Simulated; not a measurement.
# Ge_Ga (0) in a 54-atom cell of GaN (F-43m)

Wanted: the geometry of Ge_Ga at charge 0 in GaN (F-43m), and the states that it brings. We take a cell of 54 host atoms with 1 Ga taken out and 1 Ge put in.

Calculated with an electronic-structure code; plane-wave PAW DFT, r2SCAN and HSE06; relaxation and single points of a defect supercell.

Report form: the programs' logs are mostly left out.

### 1. The starting structure

The cell holds 54 atoms: 26 Ga, 27 N and 1 Ge. Cell: a = 9.542 Å, b = 9.542 Å, c = 9.542 Å, α = 60.0°, β = 60.0°, γ = 60.0°. It derives from GaN (space group F-43m). Nearest the centre at fractional (0.333, 0.667, 0.667): Ge35 at 0.00 Å, N36 at 1.95 Å, N34 at 1.95 Å, N30 at 1.95 Å, N18 at 1.95 Å, Ga13 at 3.18 Å, Ga5 at 3.18 Å, Ga23 at 3.18 Å.

Structure file:

```xyz
54
Lattice="0.0000 6.7473 6.7473 6.7473 0.0000 6.7473 6.7473 6.7473 0.0000" Properties=species:S:1:pos:R:3 pbc="T T T"
Ga    0.0000    0.0000    0.0000
N     1.1245    1.1245    1.1245
Ga    2.2491    2.2491    0.0000
N     3.3736    3.3736    1.1245
Ga    4.4982    4.4982    0.0000
N     5.6227    5.6227    1.1245
Ga    2.2491    0.0000    2.2491
N     3.3736    1.1245    3.3736
Ga    4.4981    2.2491    2.2491
N     5.6228    3.3736    3.3736
Ga    6.7473    4.4982    2.2491
N     7.8719    5.6227    3.3736
Ga    4.4982    0.0000    4.4982
N     5.6227    1.1245    5.6227
Ga    6.7473    2.2491    4.4982
N     7.8719    3.3736    5.6227
Ga    8.9964    4.4982    4.4982
N    10.1209    5.6227    5.6227
Ga    0.0000    2.2491    2.2491
N     1.1245    3.3736    3.3736
Ga    2.2491    4.4981    2.2491
N     3.3736    5.6228    3.3736
Ga    4.4982    6.7473    2.2491
N     5.6227    7.8719    3.3736
Ga    2.2491    2.2491    4.4981
N     3.3736    3.3736    5.6228
Ga    4.4981    4.4981    4.4981
N     5.6228    5.6228    5.6228
Ga    6.7473    6.7473    4.4981
N     7.8719    7.8719    5.6228
Ga    4.4982    2.2491    6.7473
N     5.6227    3.3736    7.8719
Ga    6.7473    4.4981    6.7473
N     7.8719    5.6228    7.8719
Ge    8.9964    6.7473    6.7473
N    10.1209    7.8719    7.8719
Ga    0.0000    4.4982    4.4982
N     1.1245    5.6227    5.6227
Ga    2.2491    6.7473    4.4982
N     3.3736    7.8719    5.6227
Ga    4.4982    8.9964    4.4982
N     5.6227   10.1209    5.6227
Ga    2.2491    4.4982    6.7473
N     3.3736    5.6227    7.8719
Ga    4.4981    6.7473    6.7473
N     5.6228    7.8719    7.8719
Ga    6.7473    8.9964    6.7473
N     7.8719   10.1209    7.8719
Ga    4.4982    4.4982    8.9964
N     5.6227    5.6227   10.1209
Ga    6.7473    6.7473    8.9964
N     7.8719    7.8719   10.1209
Ga    8.9964    8.9964    8.9964
N    10.1209   10.1209   10.1209
```

Screening for the image-charge correction: ε∞ = 6.00, ε0 = 10.56, computed on the host (DFPT, PBEsol).

The cell's shortest repeat is 9.5 Å.

The total moment is held at 1 μB.

### 2. Geometry, r2SCAN

Random displacements of about 0.05 Å break the site symmetry at the start, so that the relaxation can reach a distorted minimum if there is one. Forces are taken on a 2×2×2 shifted mesh. The electron count is odd, so at least one spin is unpaired; this run locks the moment at 1 μB.

File q0_M1.relax/input.yaml:

```yaml
crystal:
  lattice:
    - [0.0, 2.24909695, 2.24909695]
    - [2.24909695, 0.0, 2.24909695]
    - [2.24909695, 2.24909695, 0.0]
  atoms:
    - { symbol: Ga, position: [0.0, 0.0, 0.0] }
    - { symbol: "N", position: [0.25, 0.25, 0.25] }
  supercell: [3, 3, 3]
  defects: [{ substitution: { at: 34, symbol: Ge } }]
basis:
  ecutwfc: 500
  xc_grid: 2
hamiltonian:
  xc: r2scan
  pseudopotentials: { kind: paw, paw: { folder: soft_1 } }
kpoints:
  mp_grid: { grid: [2, 2, 2], shift: [0.5, 0.5, 0.5] }
magnetization:
  spin_polarized: true
  initial_magnetization: 1
  spin_locking: { lock_magnetization: hard }
scf:
  occupations: { method: fixed }
  max_iter: 80
output:
  forces: true
  charged_corrections:
    epsilon: 6.0
    static_epsilon: 10.56
    defect_position: [0.333333, 0.666667, 0.666667]
relax:
  f_tol: 0.02
  max_steps: 60
  random_displacement: { amplitude: 0.05, seed: 7185 }
checkpoint:
  write: "../q0_M1.relax.run"
  compress: false
  write_wavefunctions: true
  write_every: 100000
```

Started as:

```console
> dft run input.yaml --threads 32 --pin off --max-ram 84787MiB --backend cuda --events-out ev --progress --plain --runs-dir out --max-vram 78GiB
```

Elapsed: 14 s, on 1 × NVIDIA GB200 with 32 threads of Arm Neoverse V2, shared host; peak memory 3.5 GiB.

Relaxation path:

| step | energy less that of the first step (eV) | largest force component (eV/Å) |
| --- | --- | --- |
| 1 | 0.0000 | 2.1549 |
| 2 | -1.1315 | 1.2553 |
| 3 | -1.4697 | 0.7618 |
| 4 | -1.5978 | 0.0884 |
| 5 | -1.6005 | 0.0082 |
| 6 | -1.6005 | 0.0082 |

The atoms that moved most (Å, from the sites as typed, ahead of the random displacement, the mean shift of all atoms taken out):

| atom | dx | dy | dz | length |
| --- | --- | --- | --- | --- |
| N18 | -0.031 | 0.031 | 0.031 | 0.054 |
| N30 | 0.031 | -0.031 | 0.031 | 0.054 |
| N34 | 0.031 | 0.031 | -0.031 | 0.054 |
| N36 | -0.030 | -0.030 | -0.030 | 0.052 |
| Ga29 | -0.009 | -0.015 | -0.009 | 0.020 |
| Ga33 | -0.009 | -0.009 | -0.015 | 0.020 |
| Ga17 | -0.015 | -0.009 | -0.009 | 0.020 |
| Ga53 | -0.014 | 0.009 | 0.009 | 0.019 |

The largest force component ends at 0.0082 eV/Å, within the tolerance of 0.02 eV/Å. The energy fell by 1.60 eV, counted from the randomly displaced start.

Neighbours of Ge35 at the end:

| atom | distance (Å) |
| --- | --- |
| N18 | 1.894 |
| N34 | 1.894 |
| N30 | 1.894 |
| N36 | 1.896 |
| Ga47 | 3.193 |
| Ga21 | 3.193 |
| Ga5 | 3.193 |
| Ga13 | 3.193 |
| Ga51 | 3.193 |
| Ga25 | 3.193 |
| Ga23 | 3.193 |
| Ga31 | 3.193 |
| Ga53 | 3.193 |
| Ga17 | 3.194 |
| Ga33 | 3.194 |
| Ga29 | 3.194 |

### 3. Single point

This run also reports how far each state near the gap is spread, and the spin density at the nuclei.

File q0_M1.semi/input.yaml:

```yaml
crystal:
  checkpoint: "../q0_M1.relax.run"
  host: checkpoint
basis:
  ecutwfc: 500
  xc_grid: 2
hamiltonian:
  xc: r2scan
  pseudopotentials: { kind: paw, paw: { folder: soft_1 } }
kpoints:
  mp_grid: { grid: [2, 2, 2], shift: [0.5, 0.5, 0.5] }
magnetization:
  spin_polarized: true
  initial_magnetization: 1
  spin_locking: { lock_magnetization: hard }
scf:
  occupations: { method: fixed }
  max_iter: 80
output:
  forces: true
  charged_corrections:
    epsilon: 6.0
    static_epsilon: 10.56
    defect_position: [0.333333, 0.666667, 0.666667]
  eigenvalues: true
  eigenstates: { localisation: true }
  efg: {}
checkpoint:
  read: "../q0_M1.relax.run"
  write: "../q0_M1.semi.run"
  compress: false
  write_wavefunctions: false
  write_every: 100000
```

Wall time 5.5 s (1 × NVIDIA GB200 with 32 threads); peak memory 2.8 GiB.

From eigenstates.tsv, first k-point; energies on the run's zero. The participation number counts the atoms that a state is spread over, of 54; bands count from 0.

| spin | band | energy (eV) | occupation | participation | largest share on | share |
| --- | --- | --- | --- | --- | --- | --- |
| down | 237 | 8.710 | 1.00 | 29.8 | N38 | 0.07 |
| down | 238 | 8.733 | 1.00 | 31.1 | N6 | 0.05 |
| down | 239 | 8.956 | 1.00 | 35.6 | N20 | 0.04 |
| down | 240 | 8.956 | 1.00 | 35.6 | N42 | 0.04 |
| down | 241 | 9.422 | 1.00 | 33.3 | N2 | 0.05 |
| down | 242 | 9.422 | 1.00 | 33.3 | N40 | 0.05 |
| down | 243 | 12.258 | 0.00 | 52.0 | Ge35 | 0.03 |
| down | 244 | 13.922 | 0.00 | 38.6 | Ge35 | 0.08 |
| down | 245 | 14.040 | 0.00 | 46.9 | Ge35 | 0.05 |
| down | 246 | 14.040 | 0.00 | 46.9 | Ge35 | 0.05 |
| down | 247 | 14.081 | 0.00 | 48.9 | Ge35 | 0.04 |
| up | 238 | 8.696 | 1.00 | 30.9 | N6 | 0.05 |
| up | 239 | 8.917 | 1.00 | 35.5 | N20 | 0.04 |
| up | 240 | 8.917 | 1.00 | 35.5 | N38 | 0.04 |
| up | 241 | 9.382 | 1.00 | 33.0 | N2 | 0.05 |
| up | 242 | 9.382 | 1.00 | 33.0 | N40 | 0.05 |
| up | 243 | 12.179 | 1.00 | 51.5 | Ge35 | 0.03 |
| up | 244 | 13.844 | 0.00 | 37.2 | Ge35 | 0.08 |
| up | 245 | 13.972 | 0.00 | 46.1 | Ge35 | 0.05 |
| up | 246 | 13.972 | 0.00 | 46.1 | Ge35 | 0.05 |
| up | 247 | 14.018 | 0.00 | 47.5 | Ge35 | 0.04 |
| up | 248 | 14.335 | 0.00 | 36.6 | Ge35 | 0.09 |

The largest moments in the atoms' spheres: N36 0.03, N34 0.03, N30 0.03, N18 0.03, N32 0.02, N54 0.02 μB.

Isotropic hyperfine couplings from the contact spin densities (Fermi contact term with core polarisation, no dipolar part), the largest:

| atom | isotope | distance from the centre (Å) | contact spin density (e/Å³) | A (MHz) |
| --- | --- | --- | --- | --- |
| Ga31 | 69Ga | 3.20 | 1.09 | 173.9 |
| Ga53 | 69Ga | 3.20 | 1.09 | 173.9 |
| Ga23 | 69Ga | 3.20 | 1.09 | 173.9 |
| Ga33 | 69Ga | 3.19 | 1.08 | 172.4 |
| Ga29 | 69Ga | 3.19 | 1.08 | 172.4 |
| Ga17 | 69Ga | 3.19 | 1.08 | 172.4 |
| Ga25 | 69Ga | 3.19 | 0.980 | 156.2 |
| Ga51 | 69Ga | 3.19 | 0.980 | 156.2 |
| Ga47 | 69Ga | 3.19 | 0.980 | 156.2 |
| Ga21 | 69Ga | 3.19 | 0.980 | 156.2 |

### 4. Single point, HSE06

Exact exchange opens the gap and lessens the self-interaction that spreads bound carriers; this run is a single point, since a relaxation would cost many times more. This run also reports how far each state near the gap is spread, and the spin density at the nuclei.

q0_M1.hybm/input.yaml, as its differences from q0_M1.semi/input.yaml of step 3:

```diff
@@ -4,6 +4,6 @@
 basis:
-  ecutwfc: 500
+  ecutwfc: 420
   xc_grid: 2
 hamiltonian:
-  xc: r2scan
+  xc: hse06
   pseudopotentials: { kind: paw, paw: { folder: soft_1 } }
@@ -28,4 +28,3 @@
 checkpoint:
-  read: "../q0_M1.relax.run"
-  write: "../q0_M1.semi.run"
+  write: "../q0_M1.hybm.run"
   compress: false
```

The job ended after 29 s (1 × NVIDIA GB200 with 32 threads; peak memory 4.2 GiB).

Under HSE06 at a 2×2×2 shifted mesh the largest force component on this structure is 0.05 eV/Å.

The largest moments in the atoms' spheres: N36 0.03, N34 0.03, N18 0.03, N30 0.03, N32 0.02, N54 0.02 μB.

Isotropic hyperfine couplings from the contact spin densities (Fermi contact term with core polarisation, no dipolar part), the largest:

| atom | isotope | distance from the centre (Å) | contact spin density (e/Å³) | A (MHz) |
| --- | --- | --- | --- | --- |
| Ga31 | 69Ga | 3.20 | 1.05 | 167.9 |
| Ga53 | 69Ga | 3.20 | 1.05 | 167.8 |
| Ga23 | 69Ga | 3.20 | 1.05 | 167.8 |
| Ga33 | 69Ga | 3.19 | 1.04 | 165.2 |
| Ga29 | 69Ga | 3.19 | 1.04 | 165.2 |

### 5. Results

| Property | Result |
| --- | --- |
| charge | 0 |
| total moment | 1.00 μB, locked in the input |
| energy gained in the first finished relaxation of this state as set up | 1.60 eV, from the randomly displaced start |
| largest displacement from the ideal sites (r2SCAN) | 0.05 Å |
| neighbours of Ge35 (r2SCAN) | N 1.89, N 1.89, N 1.89, N 1.90, Ga 3.19, Ga 3.19, Ga 3.19, Ga 3.19, Ga 3.19, Ga 3.19, Ga 3.19, Ga 3.19, Ga 3.19, Ga 3.19 Å |
| move of Ge35 off its site | 0.00 Å |
| states at the filling edge (r2SCAN, 2×2×2 shifted mesh) | highest filled above lowest empty |
| largest moment in an atom's sphere (r2SCAN, 2×2×2 shifted mesh) | 0.03 μB on N36, 1.9 Å from the centre; 3 others come within a tenth of that |
| states at the filling edge (HSE06, 2×2×2 shifted mesh) | highest filled above lowest empty |
| largest moment in an atom's sphere (HSE06, 2×2×2 shifted mesh) | 0.03 μB on N36, 1.9 Å from the centre; 3 others come within a tenth of that |

**Reading.** At charge 0 the cell relaxes by 1.60 eV from its start (a figure that depends in part on that start) in its first finished relaxation; after the last one (r2SCAN) atoms stand up to 0.05 Å from the ideal sites. The energy fell by 1.601 eV from the randomly displaced start; against the sites as typed, N18 ends farthest off, by 0.05 Å, once the mean shift is taken out. Under r2SCAN at a 2×2×2 shifted mesh, the highest filled level lies above the lowest empty one, over k-points or spin channels, which fixed occupations don't describe. Under r2SCAN the spin or a carrier reads as spread out; as far as it is, those hyperfine couplings shrink as the cell grows and aren't those of a centre alone. Under HSE06 at a 2×2×2 shifted mesh, the highest filled level lies above the lowest empty one, over k-points or spin channels, which fixed occupations don't describe. Under HSE06 the spin or a carrier reads as spread out; as far as it is, those hyperfine couplings shrink as the cell grows and aren't those of a centre alone. Keep in mind (r2SCAN results): r2SCAN makes the gap too small and tends to spread out bound carriers.

[Logs are printed without paths, hosts, clocks, repeated set-up lines and the standing remarks that a program may print on its own settings, such as how far it seeks lower states.]

[Hosts, paths, dates, database ids (printed as entryN), source tags and the programs' standing remarks are cut or masked in the printed files.]

[A defect's name tells the site on which it was built; relaxed atoms can leave that site.]

[For some hosts the program warned that the k-mesh of the response run may be too coarse for force constants and the static dielectric constant; such warnings are not shown here.]
